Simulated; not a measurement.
# GaS/GaS (GaSe type bilayer): band gap by G0W0 on PBE

How far does one-shot GW move the PBE gap of GaS/GaS (GaSe type bilayer)?

Program: an electronic-structure code. Level of theory: PBE, then G0W0 on it, plane waves, PAW. Results are calculated unless marked as measured.

Most raw output is cut from this account.

## 1. Starting point

The cell holds 8 atoms: 4 Ga and 4 S. Cell: a = 3.593 Å, b = 3.593 Å, c = 47.900 Å, α = 90.0°, β = 90.0°, γ = 120.0°. Regions: layer 1 (GaS), 4 atoms (2 Ga and 2 S); layer 2 (GaS), 4 atoms (2 Ga and 2 S). Vacuum lies along c.

The structure was relaxed with PBE-D3(BJ). The runs that relaxed it are not among those shown. The Coulomb interaction is cut off across the vacuum.

## 2. The PBE band structure

Levels along a band path and on the mesh show where this functional puts the band edges.

This step: DFT, PBE, plane waves, PAW; PAW set soft_1.

File input.yaml:

```yaml
crystal:
  lattice:
    - [3.5934401133, 0.0, 0.0]
    - [-1.7967200567, 3.1120104251, 0.0]
    - [0.0, 0.0, 47.9]
  atoms:
    - { symbol: Ga, position: [0.3333333333, 0.6666666667, 0.4452408482] }
    - { symbol: Ga, position: [0.3333333333, 0.6666666667, 0.3941073508] }
    - { symbol: S, position: [0.6666666667, 0.3333333333, 0.4679390523] }
    - { symbol: S, position: [0.6666666667, 0.3333333333, 0.3713227471] }
    - { symbol: Ga, position: [0.0, 0.0, 0.6058921626] }
    - { symbol: Ga, position: [0.0, 0.0, 0.5547562078] }
    - { symbol: S, position: [0.3333333333, 0.6666666667, 0.6286772529] }
    - { symbol: S, position: [0.3333333333, 0.6666666667, 0.5320696452] }
  periodic: [true, true, false]
kpoints:
  mp_grid: { grid: [6, 6, 1] }
  band_path:
    path:
      - [0, 0, 0]
      - [0.5, 0, 0]
      - [0.3333333333333, 0.3333333333333, 0]
      - [0, 0, 0]
    npoints: 10
hamiltonian:
  xc: pbe
  pseudopotentials: { kind: paw, paw: { folder: soft_1 } }
scf:
  occupations: { method: fermi_dirac, width: 0.02 }
  n_extra_bands: 6
output:
  eigenvalues: true
  write_density: true
  write_potential: true
  elf: true
  volumetric_format: npy
```

The run is started by

```console
> dft run input.yaml --threads 4 --pin off --max-ram 17510MiB --backend cpu --events-out ev --progress --plain --runs-dir out
```

Run time: 29 s. Hardware: 4 threads of Arm Neoverse N1, shared host; peak memory 1.1 GiB; 1.9 min of CPU time.

This step gave:

```yaml
filled_bands: 38
gap: 2.074 eV
valence_top_at: k = (0.100, 0.000, 0.000)
conduction_bottom_at: M
least_direct_gap: 2.172 eV
cell_height: 47.9 Å
thickness_between_outer_atoms: 12.33 Å
ionisation_potential_top_face: 5.938 eV
electron_affinity_top_face: 3.864 eV
```

Over mesh and path the gap is 2.074 eV, from k = (0.100, 0.000, 0.000) to k = (0.500, 0.000, 0.000). The least direct gap found is 2.172 eV, at k = Γ. On the 6×6×1 mesh alone the same run gives 2.102 eV, so that mesh misses an edge of PBE: 2.102 − 2.074 = +0.028 eV. The program's warnings for this run: xc potential rough in thin density.

Electronic bands along the path, in eV, zero at the top of the highest nominally filled band:

```csv
point,band 35,band 36,band 37,band 38,band 39,band 40,band 41,band 42
Γ,-1.05,-1.05,-0.75,-0.03,2.14,2.52,3.27,3.35
halfway,-1.76,-1.69,-0.55,-0.29,2.81,2.96,3.18,3.28
M,-2.21,-2.12,-1.57,-1.45,2.07,2.17,2.45,2.57
halfway,-2.13,-1.95,-1.52,-1.48,2.60,2.65,3.10,3.27
K,-1.99,-1.92,-1.69,-1.60,2.37,2.42,3.54,3.55
halfway,-2.30,-2.17,-0.56,-0.41,3.37,3.44,3.59,3.71
Γ,-1.05,-1.05,-0.75,-0.03,2.14,2.52,3.27,3.35
```

ELF in the ca plane at fractional y = 0.667, with atoms of Ga and S within 0.2 Å of it. It is the smooth field of the valence electrons, not physical close to the nuclei.

Values, 5 rows by 16 columns, each cell a mean:
```
0.00 0.00 0.00 0.00 0.00 0.08 0.50 0.72 0.52 0.12 0.10 0.48 0.72 0.35 0.06 0.23
0.00 0.00 0.00 0.00 0.00 0.04 0.33 0.61 0.42 0.26 0.27 0.39 0.61 0.22 0.31 0.57
0.00 0.00 0.00 0.00 0.00 0.00 0.04 0.20 0.15 0.35 0.41 0.14 0.21 0.08 0.80 0.59
0.00 0.00 0.00 0.00 0.00 0.00 0.02 0.14 0.10 0.31 0.37 0.08 0.15 0.10 0.86 0.33
0.00 0.00 0.00 0.00 0.00 0.02 0.18 0.44 0.31 0.36 0.39 0.29 0.45 0.12 0.55 0.76
```
Columns run along c (16.0 Å, from fractional 0.22 to 0.55 of the cell), rows up along a (3.6 Å). Atoms in or near the plane, at fractional coordinates: Ga at (0.45, 0.33), Ga at (0.39, 0.33), S at (0.53, 0.33).

Valence density in the ca plane at fractional y = 0.667, with atoms of Ga and S within 0.2 Å of it. It is the smooth field of the valence electrons, not physical close to the nuclei.

Ten steps, logarithmic in the rise over the least value, from '0' (0 e/Å³) to '9' (33 e/Å³), each cell a mean:
```
00000000000000000000111100000001111100000001
00000000000000000001111100000001111100000000
00000000000000000000111100000001111000000011
00000000000000000000011111100111110000001222
00000000000000000000012553111355310000012333
00000000000000000000014996212599510000013212
00000000000000000000013785212488410000012322
00000000000000000000011232111233210000011222
00000000000000000000111110000011111000000111
```
Columns run along c (16.0 Å, from fractional 0.22 to 0.55 of the cell), rows up along a (3.6 Å). Atoms in or near the plane, at fractional coordinates: Ga at (0.45, 0.33), Ga at (0.39, 0.33), S at (0.53, 0.33).

## 3. The quasiparticle correction

G0W0 replaces the xc potential by a self-energy built once from the orbitals of the start. Levels are corrected in the window of bands that the input names, at points of the mesh.

This step: G0W0 on PBE, plane waves, PAW; PAW set soft_1.

input.yaml, the sections that differ from step 2:

```yaml
kpoints:
  mp_grid: { grid: [6, 6, 1] }
scf:
  occupations: { method: fixed }
  convergence: { dr2_threshold: 1.0e-10 }
gw:
  n_empty_bands: 496
  ecut_chi: 55.0
  qp_bands: [v2, c2]
  qp_kpoints: band_edges
  screening: { model: contour_deformation }
# crystal, hamiltonian: as in step 2
# output: removed
```

Elapsed: 19 min, on 4 threads; peak memory 6.9 GiB.

Numbers from this step:

* bands summed: 534
* plane waves in the screening matrix: 489
* q-points in the mesh: 36
* G0W0 gap over the corrected points: 3.065 eV
* k of the valence top: 0, 0, 0
* k of the conduction bottom: 0, -0.5, 0
* starting gap on the mesh: 2.102 eV
* Z at the valence top: 0.7656
* Z at the conduction bottom: 0.7900
* least direct G0W0 gap over the corrected points: 3.488 eV

Over 6 of 7 irreducible mesh points the G0W0 gap is 3.065 eV, from k = Γ to k = (0.000, -0.500, 0.000). The PBE gap of this run on the mesh is 2.102 eV. The two states that bound the G0W0 gap lie that far apart at the start, so the correction of the gap is 3.065 − 2.102 = +0.963 eV.

Labels follow the order of the start: v1 is the top filled band, c1 the lowest empty one; levels that stay degenerate share a row, the window can cut a multiplet, doubted levels are not marked in this list, bands outside the window were not corrected, and the list may be a part of the corrected levels. Levels before and after the correction, in eV, zero at the valence-band top of each column:

```csv
,conduction bottom,valence top
Kohn-Sham,2.10,0.00
G0W0,3.06,0.00
```

```csv
,level,occupation,energy (eV)
Kohn-Sham,Γ v2,2,-0.723
Kohn-Sham,Γ v1,2,0.000
Kohn-Sham,Γ c1,0,2.172
Kohn-Sham,Γ c2,0,2.549
Kohn-Sham,(0 -0.5 0) v2,2,-1.543
Kohn-Sham,(0 -0.5 0) v1,2,-1.426
Kohn-Sham,(0 -0.5 0) c1,0,2.102
Kohn-Sham,(0 -0.5 0) c2,0,2.196
G0W0,Γ v2,2,-0.878
G0W0,Γ v1,2,0.000
G0W0,Γ c1,0,3.488
G0W0,Γ c2,0,3.936
G0W0,(0 -0.5 0) v2,2,-1.713
G0W0,(0 -0.5 0) v1,2,-1.578
G0W0,(0 -0.5 0) c1,0,3.065
G0W0,(0 -0.5 0) c2,0,3.257
```

The parts of the quasiparticle energy for the two states that bound the G0W0 gap, in eV on the run's own scale (QP = start + Σx + Σc − Vxc, with Σc at the quasiparticle energy):

```csv
edge,k,band,start,Σx,Σc,Vxc,Z,QP
valence top,Γ,38,−5.959,−16.839,1.597,−14.783,0.766,−6.418
conduction bottom,"(0.000, -0.500, 0.000)",39,−3.857,−8.291,−3.268,−12.063,0.790,−3.353
```

## 4. Spin-orbit coupling

This run has two-component orbitals with spin-orbit coupling.

This step: DFT, PBE with spin-orbit coupling, plane waves, PAW; PAW set soft_1.

input.yaml, as its differences from that of step 3:

```diff
@@ -17,13 +17,23 @@
   mp_grid: { grid: [6, 6, 1] }
+  band_path:
+    path:
+      - [0.0, 0.0, 0.0]
+      - [0.5, 0.0, 0.0]
+      - [0.3333333333, 0.3333333333, 0.0]
+      - [0.1, 0.0, 0.0]
+    npoints: 1
 hamiltonian:
   xc: pbe
-  pseudopotentials: { kind: paw, paw: { folder: soft_1 } }
+  pseudopotentials: { kind: paw_fr, paw: { folder: soft_1 } }
 scf:
   occupations: { method: fixed }
-  convergence: { dr2_threshold: 1.0e-10 }
-gw:
-  n_empty_bands: 496
-  ecut_chi: 55.0
-  qp_bands: [v2, c2]
-  qp_kpoints: band_edges
-  screening: { model: contour_deformation }
+  n_extra_bands: 12
+magnetization:
+  noncollinear: true
+  spin_orbit: true
+output:
+  eigenvalues: true
+  write_density: true
+  write_potential: true
+  elf: true
+  volumetric_format: npy
```

The job ended after 2 min (4 threads; peak memory 3.4 GiB; 7.8 min of CPU time).

Numbers from this step:

| Item | Value |
| --- | --- |
| gap | 2.072 eV |
| valence top at | k = (0.100, 0.000, 0.000) |
| conduction bottom at | M |
| least direct gap | 2.170 eV |
| cell height | 47.9 Å |
| thickness between outer atoms | 12.33 Å |
| ionisation potential (top face) | 5.936 eV |
| electron affinity (top face) | 3.864 eV |

Over mesh and listed points the gap is 2.072 eV, from k = (0.100, 0.000, 0.000) to k = (0.500, 0.000, 0.000). The least direct gap found is 2.170 eV, at k = Γ. On the 6×6×1 mesh alone the same run gives 2.100 eV, so that mesh misses an edge of PBE+SOC: 2.100 − 2.072 = +0.028 eV. PBE+SOC against PBE: 2.072 − 2.074 = −0.002 eV, with the same mesh, set of files (read in its fully relativistic form for the spin-orbit run) and cutoff, and both edges at the same k points. The spin-orbit run sees mesh and listed points alone, so its gap is an upper bound: the coupling can move an edge off these points, the more so as this crystal has no centre of inversion, and the change over the zone, its sign included where it is small, is not known. The program's warnings for this run: xc potential rough in thin density.

## 5. Side by side

Each gap is the least one over the points named; times are wall times on shared hosts, not benchmarks. A G0W0 time includes the run's own self-consistent start. Runs with listed points see these and the mesh alone, so an edge that moves elsewhere is missed. Rows marked * are further runs, not shown as steps, whose inputs differ from the G0W0 step on the same start in the columns given; solver thresholds can differ too. Symmetry makes (0.500, 0.000, 0.000) and (0.000, -0.500, 0.000) one point.

```csv
level,mesh,"files, cutoff","bands summed, screening",points,gap (eV),valence top,conduction bottom,least direct gap (eV),time
PBE,6×6×1,"soft_1 PAW, 420 eV",-,mesh and path,2.074,"(0.100, 0.000, 0.000)","(0.500, 0.000, 0.000)",2.172,29 s
PBE+SOC,6×6×1,"soft_1 PAW, 420 eV",-,mesh and listed points,2.072,"(0.100, 0.000, 0.000)","(0.500, 0.000, 0.000)",2.170,2 min
G0W0@PBE*,6×6×1,"soft_1 PAW, 420 eV","237, 30 eV",all 7 irreducible mesh points,2.985,Γ,"(0.000, -0.500, 0.000)",3.460,4.3 min
G0W0@PBE,6×6×1,"soft_1 PAW, 420 eV","534, 55 eV",6 of 7 irreducible mesh points,3.065,Γ,"(0.000, -0.500, 0.000)",3.488,19 min
```

## 6. Results

| Item | Value |
| --- | --- |
| PBE gap over mesh and path | 2.074 eV, from k = (0.100, 0.000, 0.000) to k = (0.500, 0.000, 0.000) |
| G0W0@PBE gap over 6 of 7 irreducible mesh points | 3.065 eV, from k = Γ to k = (0.000, -0.500, 0.000) |
| PBE+SOC gap over mesh and listed points | 2.072 eV |
| GW settings | 6×6×1 mesh, 496 empty bands, screening to 55 eV, PAW set soft_1 files |
| known limits | finite bands, screening cutoff and k mesh; no spin-orbit coupling in G0W0; d shells not analysed; screening cutoff under 40 eV in some runs |

**Reading.** Over 6 of 7 irreducible mesh points the G0W0 gap is 3.065 eV, from k = Γ to k = (0.000, -0.500, 0.000). The PBE gap of this run on the mesh is 2.102 eV. The two states that bound the G0W0 gap lie that far apart at the start, so the correction of the gap is 3.065 − 2.102 = +0.963 eV. The valence state moves by −6.418 − (−5.959) = −0.459 eV and the conduction state by −3.353 − (−3.857) = +0.504 eV, on the run's own scale; with 237 bands the edge states move by −0.192 and +0.692 eV, so the split between the edges depends on the bands and cutoff. Over mesh and path, PBE puts the valence top at k = (0.100, 0.000, 0.000), where no G0W0 correction was computed. The G0W0 gap over the whole zone is therefore not known from this run; at its settings it can only be equal to or under the 3.065 eV found, and no correction is carried over from another point. For the start itself the gap is 2.074 eV over mesh and path and 2.102 eV on the mesh of the G0W0 run. From 237 bands and 30 eV to 534 bands and 55 eV the gap moves by 3.065 − 2.985 = +0.080 eV; bands and screening cutoff rise together, so their parts are not told apart. Two runs can't test a law of convergence, so the limit is not known. PBE+SOC against PBE: 2.072 − 2.074 = −0.002 eV, with the same mesh, set of files (read in its fully relativistic form for the spin-orbit run) and cutoff, and both edges at the same k points. The spin-orbit run sees mesh and listed points alone, so its gap is an upper bound: the coupling can move an edge off these points, the more so as this crystal has no centre of inversion, and the change over the zone, its sign included where it is small, is not known. What spin-orbit coupling does to the G0W0 levels was not computed, so no sum with the G0W0 gap is formed. The G0W0 runs are scalar-relativistic. One-shot GW is known to converge slowly in bands for compounds with shallow d shells. The cell holds Ga; the filling of the d shell and its place against the gap were not analysed here. No pair of G0W0 runs that differ in the mesh alone is shown (6×6×1 is a supercell whose nearest images lie 22 Å apart), so the error from the mesh is not known here. G0W0 is shown with one set of atomic data (soft_1 PAW), so the error from the files is not known here. A screening cutoff under 40 eV is crude: G0W0@PBE with 237 bands at 30 eV.

[Paths, hosts, dates, memory and timing lines, banners, echoed tables and standing remarks are left out of the program output.]

[Logs are printed without paths, hosts, clocks, repeated set-up lines and the standing remarks that a program may print on its own settings, such as how far it seeks lower states.]

[Runs of the session that timed out or met a known fault of the program may be left out.]

[Cells called generated may have been cut or substituted from an entry of the Crystallography Open Database or the Materials Project.]

[Hosts, paths, dates, database ids (printed as entryN), source tags and the programs' standing remarks are cut or masked in the printed files.]
